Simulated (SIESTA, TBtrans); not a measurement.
# Green-function transport: 1,3-diethynylbenzene between adatoms on two Au(111) faces, 3 x 3 cell, part 2 of 3

A study of how the conductance of 1,3-diethynylbenzene between adatoms on two Au(111) faces, 3 x 3 cell changes with the level of theory. The current runs along the third cell vector; the first and last atoms are layers of the leads.

SIESTA 5.4.2 and TBtrans 5.4.2; PBE, numerical atomic orbitals (DZP), PseudoDojo norm-conserving files converted to PSML; other levels are named step by step (the session's first sound run).

So far. Step 2 (The electrode): SIESTA lists orbital radii in bohr. The longest on the lead's atoms, 6.13 bohr, is 3.24 Å, so two such orbitals overlap up to 6.49 Å; the nearest atoms of layers two apart are 9.78 Å apart. The projectors of the pseudopotentials let the Hamiltonian reach a little farther than the overlap.

### Step 3. Self-consistent junction, 0 V, case PBE, DZP

This step: PBE, numerical atomic orbitals (DZP), PseudoDojo norm-conserving files converted to PSML; periodic run of the junction (SIESTA 5.4.2).

The junction runs as a periodic cell, and its Hamiltonian is saved for the transmission.

File DEV.fdf:

```
SystemLabel DEV
NumberOfAtoms 88
NumberOfSpecies 3
%block ChemicalSpeciesLabel
  1 79 Au
  2 6 C
  3 1 H
%endblock ChemicalSpeciesLabel
LatticeConstant 1.0 Ang
%block LatticeVectors
  8.845906 0.000000 0.000000
  4.422953 7.660779 0.000000
  0.000000 0.000000 32.082881
%endblock LatticeVectors
AtomicCoordinatesFormat Ang
%block AtomicCoordinatesAndAtomicSpecies
  0.000000 0.000000 1.203775 1
  1.474318 2.553593 1.203775 1
  2.948635 5.107186 1.203775 1
  2.948635 0.000000 1.203775 1
  4.422953 2.553593 1.203775 1
  5.897271 5.107186 1.203775 1
  5.897271 0.000000 1.203775 1
  7.371588 2.553593 1.203775 1
  8.845906 5.107186 1.203775 1
  1.474318 0.851198 3.611326 1
  2.948635 3.404791 3.611326 1
  4.422953 5.958384 3.611326 1
  4.422953 0.851198 3.611326 1
  5.897271 3.404791 3.611326 1
  7.371588 5.958384 3.611326 1
  7.371588 0.851198 3.611326 1
  8.845906 3.404791 3.611326 1
  10.320223 5.958384 3.611326 1
  2.948635 1.702395 6.018877 1
  4.422953 4.255988 6.018877 1
  5.897271 6.809581 6.018877 1
  5.897271 1.702395 6.018877 1
  7.371588 4.255988 6.018877 1
  8.845906 6.809581 6.018877 1
  8.845906 1.702395 6.018877 1
  10.320223 4.255988 6.018877 1
  11.794541 6.809581 6.018877 1
  4.422953 2.553593 8.185672 1
  4.976387 2.873128 10.144036 2
  5.495919 3.173089 11.184267 2
  7.801232 4.504101 11.487273 3
  6.114542 3.530261 12.424052 2
  7.324566 4.228889 12.425235 2
  8.870751 5.121606 13.633889 3
  7.929455 4.578133 13.633889 2
  5.508984 3.180632 13.633890 2
  4.567163 2.636855 13.633890 3
  7.324567 4.228890 14.842544 2
  6.114543 3.530261 14.843727 2
  7.801233 4.504101 15.780506 3
  5.495920 3.173089 16.083513 2
  4.976387 2.873128 17.123743 2
  4.422953 2.553593 19.082107 1
  1.474318 0.851198 21.248903 1
  2.948635 3.404791 21.248903 1
  4.422953 5.958384 21.248903 1
  4.422953 0.851198 21.248903 1
  5.897271 3.404791 21.248903 1
  7.371588 5.958384 21.248903 1
  7.371588 0.851198 21.248903 1
  8.845906 3.404791 21.248903 1
  10.320223 5.958384 21.248903 1
  2.948635 1.702395 23.656453 1
  4.422953 4.255988 23.656453 1
  5.897271 6.809581 23.656453 1
  5.897271 1.702395 23.656453 1
  7.371588 4.255988 23.656453 1
  8.845906 6.809581 23.656453 1
  8.845906 1.702395 23.656453 1
  10.320223 4.255988 23.656453 1
  11.794541 6.809581 23.656453 1
  0.000000 0.000000 26.064004 1
  1.474318 2.553593 26.064004 1
  2.948635 5.107186 26.064004 1
  2.948635 0.000000 26.064004 1
  4.422953 2.553593 26.064004 1
  5.897271 5.107186 26.064004 1
  5.897271 0.000000 26.064004 1
  7.371588 2.553593 26.064004 1
  8.845906 5.107186 26.064004 1
  1.474318 0.851198 28.471555 1
  2.948635 3.404791 28.471555 1
  4.422953 5.958384 28.471555 1
  4.422953 0.851198 28.471555 1
  5.897271 3.404791 28.471555 1
  7.371588 5.958384 28.471555 1
  7.371588 0.851198 28.471555 1
  8.845906 3.404791 28.471555 1
  10.320223 5.958384 28.471555 1
  2.948635 1.702395 30.879105 1
  4.422953 4.255988 30.879105 1
  5.897271 6.809581 30.879105 1
  5.897271 1.702395 30.879105 1
  7.371588 4.255988 30.879105 1
  8.845906 6.809581 30.879105 1
  8.845906 1.702395 30.879105 1
  10.320223 4.255988 30.879105 1
  11.794541 6.809581 30.879105 1
%endblock AtomicCoordinatesAndAtomicSpecies
XC.Functional GGA
XC.Authors PBE
PAO.BasisSize DZP
PAO.EnergyShift 0.01 Ry
PAO.SplitNorm 0.15
Mesh.Cutoff 300 Ry
ElectronicTemperature 300 K
Spin non-polarized
MaxSCFIterations 200
SCF.MustConverge true
SCF.DM.Tolerance 0.0001
SCF.H.Tolerance 0.001 eV
SCF.Mixer.Method Pulay
SCF.Mixer.Weight 0.05
SCF.Mixer.History 10
WriteMullikenPop 1
%block kgrid.MonkhorstPack
  4 0 0 0.0
  0 4 0 0.0
  0 0 2 0.0
%endblock kgrid.MonkhorstPack
%block TS.Elecs
  Left
  Right
%endblock TS.Elecs
%block TS.Elec.Left
  HS ELEC.TSHS
  chemical-potential Left
  semi-inf-direction -A3
  electrode-position 1
  bulk false
  Eta 0.0001 eV
  Out-of-core true
  tbt.Out-of-core false
%endblock TS.Elec.Left
%block TS.Elec.Right
  HS ELEC.TSHS
  chemical-potential Right
  semi-inf-direction +A3
  electrode-position end -1
  bulk false
  Eta 0.0001 eV
  Out-of-core true
  tbt.Out-of-core false
%endblock TS.Elec.Right
%block TS.ChemPots
  Left
  Right
%endblock TS.ChemPots
%block TS.ChemPot.Left
  mu V/2
  contour.eq
    begin
      C-Left
      T-Left
    end
%endblock TS.ChemPot.Left
%block TS.Contour.C-Left
  part circle
  from -130.0 eV + V/2 to -10 kT + V/2
  points 40
  method g-legendre
%endblock TS.Contour.C-Left
%block TS.Contour.T-Left
  part tail
  from prev to inf
  points 10
  method g-fermi
%endblock TS.Contour.T-Left
%block TS.ChemPot.Right
  mu -V/2
  contour.eq
    begin
      C-Right
      T-Right
    end
%endblock TS.ChemPot.Right
%block TS.Contour.C-Right
  part circle
  from -130.0 eV - V/2 to -10 kT - V/2
  points 40
  method g-legendre
%endblock TS.Contour.C-Right
%block TS.Contour.T-Right
  part tail
  from prev to inf
  points 10
  method g-fermi
%endblock TS.Contour.T-Right
TS.Elecs.Neglect.Principal true
TS.Contours.Eq.Pole 2.5 eV
%block TS.Contours.nEq
  neq
%endblock TS.Contours.nEq
%block TS.Contour.nEq.neq
  part line
  from -|V|/2 - 5 kT to |V|/2 + 5 kT
  delta 0.02 eV
  method mid-rule
%endblock TS.Contour.nEq.neq
SaveElectrostaticPotential true
DM.UseSaveDM true
SolutionMethod diagon
TS.HS.Save true
```

Command:

```sh
OMP_NUM_THREADS=1 mpirun -n 4 siesta DEV.fdf > dzp.scf0.out
```

The program printed:

```text
[set-up: chosen lines alone; mixer, timer, moment and ruler lines and repeats of a warning are left out throughout]
                           *  WELCOME TO SIESTA  *
reinit: Reading from file DEV.fdf
reinit: System Label: DEV
Semicore shell(s) with  8 electrons included in the valence for Au
# WARNING: This information might be incomplete!
siesta: System type = bulk
initatomlists: Number of atoms, orbitals, and projectors:     88  1556  1950
redata: Spin configuration                          = none
redata: Mesh Cutoff                                 =   300.0000 Ry
redata: Max. number of SCF Iter                     =      200
Total number of electrons:  1450.000000
siesta: k-grid: Number of k-points = 23
Attempting to read DM from file... Failed...
InitMesh: MESH = 80 x 80 x 360 = 2304000
InitMesh: Mesh cutoff (required, used) =   300.000   301.395 Ry
[...]
iscf     Eharris(eV)        E_KS(eV)     FreeEng(eV)     dDmax    Ef(eV) dHmax(eV)
   scf:    1  -296067.016968  -298660.885410  -298660.952555  1.903876  0.025231116.247101
   scf:    2  -286893.403175  -296281.328474  -296281.419816  2.162542 -1.128784192.685024
   scf:    3  -298425.918096  -299703.046467  -299703.116277  1.848790 -0.985563 44.975285
   scf:    4  -299937.621116  -299840.277885  -299840.370649  0.219360 -1.465093 26.312951
   scf:    5  -299877.810803  -299865.696525  -299865.788079  0.081837 -1.605978 22.701681
   scf:    6  -300011.283018  -299949.761823  -299949.882034  0.265080 -2.290934  8.740598
   scf:    7  -299202.632543  -299742.400016  -299742.475009  0.313034 -3.044392 61.375148
   scf:    8  -299974.234044  -299868.835494  -299868.922166  0.156021 -3.044167 44.444944
   scf:    9  -300052.723057  -300000.066672  -300000.131904  0.168170 -3.041535 10.602714
   scf:   10  -300010.081535  -300008.388249  -300008.454385  0.062649 -3.032660  2.203316
   scf:   11  -300008.943362  -300008.820246  -300008.881069  0.020370 -3.004863  2.508002
   scf:   12  -300008.992713  -300009.064623  -300009.124475  0.023609 -3.007483  2.468127
   scf:   13  -300009.229707  -300009.347384  -300009.410785  0.012239 -3.035728  0.803527
   scf:   14  -300009.059476  -300009.254889  -300009.319363  0.007452 -3.045425  1.641475
   scf:   15  -300009.437015  -300009.454781  -300009.516570  0.010026 -3.030813  0.472327
   scf:   16  -300009.461633  -300009.459775  -300009.522232  0.001687 -3.034292  0.231284
   scf:   17  -300009.467621  -300009.464374  -300009.527500  0.003207 -3.037399  0.192173
   scf:   18  -300009.462623  -300009.464285  -300009.528091  0.005476 -3.044372  0.248664
   scf:   19  -300009.469882  -300009.467691  -300009.531376  0.002129 -3.046538  0.135511
   scf:   20  -300009.468882  -300009.469077  -300009.532553  0.001259 -3.046905  0.056835
   scf:   21  -300009.468479  -300009.468859  -300009.532322  0.000441 -3.047467  0.093986
   scf:   22  -300009.469163  -300009.469027  -300009.532566  0.000262 -3.048358  0.072376
   scf:   23  -300009.469067  -300009.469216  -300009.532937  0.000478 -3.050038  0.006307
   scf:   24  -300009.469212  -300009.469215  -300009.532958  0.000112 -3.050433  0.004245
   scf:   25  -300009.469187  -300009.469202  -300009.532970  0.000076 -3.050762  0.005667
   scf:   26  -300009.469163  -300009.469184  -300009.532998  0.000159 -3.051875  0.003996
   scf:   27  -300009.469179  -300009.469182  -300009.533000  0.000051 -3.052150  0.002938
   scf:   28  -300009.469171  -300009.469177  -300009.533000  0.000037 -3.052317  0.002457
   scf:   29  -300009.469168  -300009.469173  -300009.533001  0.000023 -3.052420  0.001707
   scf:   30  -300009.469174  -300009.469173  -300009.533001  0.000046 -3.052416  0.000691
SCF Convergence by DM+H criterion
max |DM_out - DM_in|         :     0.0000458678
max |H_out - H_in|      (eV) :     0.0006914562
SCF cycle converged after 30 iterations
[...]
siesta: E_KS(eV) =          -300009.4692
[...]
Max    6.603897    constrained
[...]
[... cut ...]
[...]
siesta: Final energy (eV):
siesta:  Band Struct. =  -48657.304276
siesta:       Kinetic =   86670.213597
siesta:       Hartree =  964954.628387
siesta:         Edftu =       0.000000
siesta:       Eso     =       0.000000
siesta:    Ext. field =       0.000000
siesta:         Exch. =  -49924.118476
siesta:         Corr. =   -3095.902474
siesta:     Bulk bias =       0.000000
siesta:   Exch.-corr. =  -53020.020950
siesta:  Ion-electron =-2026963.507217
siesta:       Ion-ion =  728349.217010
siesta:       Ekinion =       0.000000
siesta: D3 dispersion =       0.000000
siesta:         Total = -300009.469173
siesta:         Fermi =      -3.052416
[...]
WARNING: BASIS_ENTHALPY and BASIS_HARRIS_ENTHALPY files are deprecated. They will be removed in future releases.
[...]
dhscf: Vacuum level (max, mean) =    2.423081    2.171758 eV
[...]
Job completed
Job completed
```

It took 53 min on 4 MPI ranks of Arm Neoverse V1, shared host; peak memory 1.7 GiB.

This step gave:

```yaml
free_energy: -300009.5330 eV
fermi_energy: -3.052 eV
orbitals: 1556
```

This run is periodic; the leads' self-energies come in only at the next step. The largest force on an atom between the electrode layers is 7.4 eV/Å, so this geometry lies far from its minimum at this level.

### Step 4. T(E) at 0 V, case PBE, DZP

This step: PBE, numerical atomic orbitals (DZP), PseudoDojo norm-conserving files converted to PSML; Hamiltonian of the periodic cell between leads' self-energies (TBtrans 5.4.2).

With the Hamiltonian fixed, the transmission follows on an energy grid along the real axis; no further self-consistency is needed.

File TBT.fdf:

```
TS.Voltage 0 eV
TBT.HS DEV.TSHS
%block TBT.k
  4 0 0 0.0
  0 4 0 0.0
  0 0 1 0.0
%endblock TBT.k
%block TBT.Contour.line
  from -1.02 eV to 1.02 eV
  delta 0.04 eV
  method mid-rule
%endblock TBT.Contour.line
TBT.T.Bulk true
TBT.DOS.Gf true
TBT.T.Eig 3
TBT.Elecs.Eta 0.0001 eV
%include DEV.fdf
```

Command:

```sh
OMP_NUM_THREADS=1 mpirun -n 4 tbtrans TBT.fdf > dzp.tbt0.out
```

The program printed:

```text
[set-up: chosen lines alone; mixer, timer, moment and ruler lines and repeats of a warning are left out throughout]
                           *  WELCOME TO TBtrans  *
reinit: Reading from file TBT.fdf
reinit: System Label: DEV
tbt: Number of transport k-points = 10
tbt: Electronic temperature (reference)             =  300.0000 K
tbt: No applied bias
tbt:           >> Electrodes <<
tbt: >> Left
tbt:   Chemical shift                               =    0.000000 eV
tbt:   Electronic temperature                       =  300.000000 K
tbt:   Electrode self-energy imaginary Eta          =  0.1000E-03 eV
tbt: >> Right
tbt:   Chemical shift                               =    0.000000 eV
tbt:   Electronic temperature                       =  300.000000 K
tbt:   Electrode self-energy imaginary Eta          =  0.1000E-03 eV
ts:              >> TBtrans contour <<
 Left principal cell is perfect!
 Right principal cell is perfect!
Region (34): [A]-device
  [ 28 -- 61 ]
  [ 1 -- 27 ]
  [ 28 -- 31 ]
  [ 62 -- 88 ]
  [ 44 -- 61 ]
Region (4): [TRI] device region
tbt: [memory] sum of electrode and sparse: 52.482 MB
tbt: Estimated file size of DEV.TBT.nc: 3.053 MB
[...]
Currents (ensure entire Fermi function window):
Left -> Right, V [V] / I [A]:  0.00000     V /  0.00000     A
Left -> Right, V [V] / P [W]:  0.00000     V /  0.00000     W
```

It took 31 min on 4 MPI ranks; peak memory 0.64 GiB.

Numbers from this step:

```
transmission at the Fermi level : 0.01841
open channels of the lead       : 7.685
conductance                     : 0.02832 G₀
thermopower                     : 158.7 μV/K
```

One spin. Table of transmission by energy, zero at the Fermi level:

| energy (eV) | transmission |
| --- | --- |
| -1.000 | 0.310 |
| -0.920 | 0.925 |
| -0.800 | 0.965 |
| -0.720 | 0.175 |
| -0.600 | 0.0386 |
| -0.520 | 0.158 |
| -0.440 | 0.838 |
| -0.320 | 0.285 |
| -0.240 | 0.541 |
| -0.200 | 0.943 |
| -0.160 | 0.602 |
| -0.040 | 0.0348 |
| 0.000 | 0.0184 |
| 0.040 | 0.0107 |
| 0.160 | 0.00306 |
| 0.240 | 0.00160 |
| 0.320 | 9.8e-4 |
| 0.440 | 9.3e-4 |
| 0.520 | 3.0e-4 |
| 0.600 | 2.0e-4 |
| 0.720 | 1.3e-4 |
| 0.800 | 1.0e-4 |
| 0.920 | 7.6e-5 |
| 1.000 | 6.4e-5 |

At the mean Fermi level; k in fractions of b1, b2. Transmission by k:

| k1 | k2 | weight | t |
| --- | --- | --- | --- |
| -0.25 | 6.80e-18 | 0.125 | 0.01996 |
| 0 | 0 | 0.0625 | 0.0222 |
| 0.5 | -1.36e-17 | 0.0625 | 0.0128 |
| -0.25 | 0.25 | 0.125 | 0.01355 |
| 0 | 0.25 | 0.125 | 0.01996 |
| 0.25 | 0.25 | 0.125 | 0.01966 |
| 0.5 | 0.25 | 0.125 | 0.02027 |
| -0.25 | 0.5 | 0.125 | 0.02027 |
| 0 | 0.5 | 0.0625 | 0.0128 |
| 0.5 | 0.5 | 0.0625 | 0.01941 |

One spin. Open channels of the lead against energy, zero at the Fermi level:

| energy (eV) | open channels of the lead |
| --- | --- |
| -1.000 | 5.69 |
| -0.920 | 5.69 |
| -0.800 | 5.69 |
| -0.720 | 5.69 |
| -0.600 | 5.81 |
| -0.520 | 5.81 |
| -0.440 | 6.56 |
| -0.320 | 7.68 |
| -0.240 | 7.68 |
| -0.160 | 7.68 |
| -0.040 | 7.68 |
| 0.000 | 7.68 |
| 0.040 | 7.68 |
| 0.160 | 7.68 |
| 0.240 | 7.31 |
| 0.320 | 7.31 |
| 0.440 | 7.31 |
| 0.520 | 7.31 |
| 0.600 | 7.31 |
| 0.720 | 7.31 |
| 0.800 | 7.31 |
| 0.920 | 7.31 |
| 1.000 | 7.31 |

The eigenchannel transmission by energy, zero at the Fermi level:

| energy (eV) | channel 1 | channel 2 |
| --- | --- | --- |
| -1.000 | 0.310 | 1.9e-4 |
| -0.960 | 0.745 | 3.1e-4 |
| -0.880 | 0.787 | 6.8e-4 |
| -0.840 | 0.806 | 0.00103 |
| -0.800 | 0.963 | 0.00156 |
| -0.720 | 0.171 | 0.00387 |
| -0.680 | 0.0641 | 0.00642 |
| -0.640 | 0.0298 | 0.0106 |
| -0.560 | 0.0544 | 0.00808 |
| -0.520 | 0.153 | 0.00502 |
| -0.440 | 0.836 | 0.00236 |
| -0.400 | 0.475 | 0.00176 |
| -0.360 | 0.315 | 0.00134 |
| -0.280 | 0.336 | 8.7e-4 |
| -0.240 | 0.541 | 7.3e-4 |
| -0.200 | 0.942 | 6.3e-4 |
| -0.120 | 0.198 | 5.3e-4 |
| -0.080 | 0.0748 | 5.7e-4 |
| -0.040 | 0.0344 | 3.5e-4 |
| 0.000 | 0.0181 | 2.7e-4 |
| 0.040 | 0.0105 | 2.4e-4 |
| 0.080 | 0.00652 | 2.2e-4 |
| 0.120 | 0.00425 | 1.9e-4 |
| 0.200 | 0.00202 | 1.6e-4 |
| 0.240 | 0.00145 | 1.5e-4 |
| 0.280 | 0.00108 | 1.5e-4 |
| 0.360 | 6.7e-4 | 1.5e-4 |
| 0.400 | 6.1e-4 | 1.6e-4 |
| 0.440 | 7.8e-4 | 1.4e-4 |
| 0.520 | 2.3e-4 | 6.7e-5 |
| 0.560 | 1.8e-4 | 5.7e-5 |
| 0.640 | 1.2e-4 | 5.2e-5 |
| 0.680 | 1.0e-4 | 4.8e-5 |
| 0.720 | 8.6e-5 | 4.4e-5 |
| 0.800 | 6.6e-5 | 3.6e-5 |
| 0.840 | 5.9e-5 | 3.2e-5 |
| 0.880 | 5.5e-5 | 2.8e-5 |
| 0.960 | 4.9e-5 | 2.0e-5 |
| 1.000 | 4.8e-5 | 1.6e-5 |

The conductance is 0.0283 G0. That is a thermal mean; T at the Fermi level itself gives 0.0184 G0. The largest eigenchannels at the Fermi level pass 0.018 and 2.7e-4 (means over the transverse mesh). The thermopower is positive, since T(E) falls through the Fermi level. By hand: With G0 = 2e²/h = 77.48 µS, G = 0.0283 × 77.48 µS = 2.19 µS, a resistance of 456 kΩ a cell.

(Continued in part 3 of 3.)

[Logs are printed without paths, hosts, clocks, repeated set-up lines and the standing remarks that a program may print on its own settings, such as how far it seeks lower states.]

[Hosts, paths, dates, database ids (printed as entryN), source tags and the programs' standing remarks are cut or masked in the printed files.]

[The hand estimate by Mott's formula is printed only where it lies within 25 % of the full integral.]
